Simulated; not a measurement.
# Calculated records

```xyz
5
Lattice="5.305 0.000 0.000 0.000 5.305 0.000 0.000 0.000 5.305" Properties=species:S:1:pos:R:3 pbc="T T T" subject="LiGeBr3 (model cell, started as cubic perovskite with Ge in the octahedra): the cell at rest" method="DFT LDA, scalar-relativistic, plane waves, PAW; PAW set soft_1" program="unnamed code" settings_of_one_run="cutoff 420 eV, 8×8×8 k-mesh, Methfessel-Paxton occupations, smearing width 0.2 eV, PAW set soft 1" cost="4 runs, 10 s in all on 8 threads of Arm Neoverse V2, shared host (the runs of this entry)" notes="The structure was built from a prototype and need not be the compound’s stable phase. The PAW files were made for PBE and serve the other functionals too. The starting cell was built on a prototype and not taken from a measurement, so the phase need not exist." space_group_after_relaxation_within_0p01_a="Pm-3m" lattice_constant_a="5.305 Å" lattice_constant_b="5.305 Å" lattice_constant_c="5.305 Å" volume_per_atom="29.9 Å³"
Li    0.000    0.000    0.000
Ge    2.653    2.653    2.653
Br    2.653    2.653    0.000
Br    2.653    0.000    2.653
Br    0.000    2.653    2.653
```

[Logs are printed without paths, hosts, clocks, repeated set-up lines and the standing remarks that a program may print on its own settings, such as how far it seeks lower states.]

[Hosts, paths, dates, database ids (printed as entryN), source tags and the programs' standing remarks are cut or masked in the printed files.]
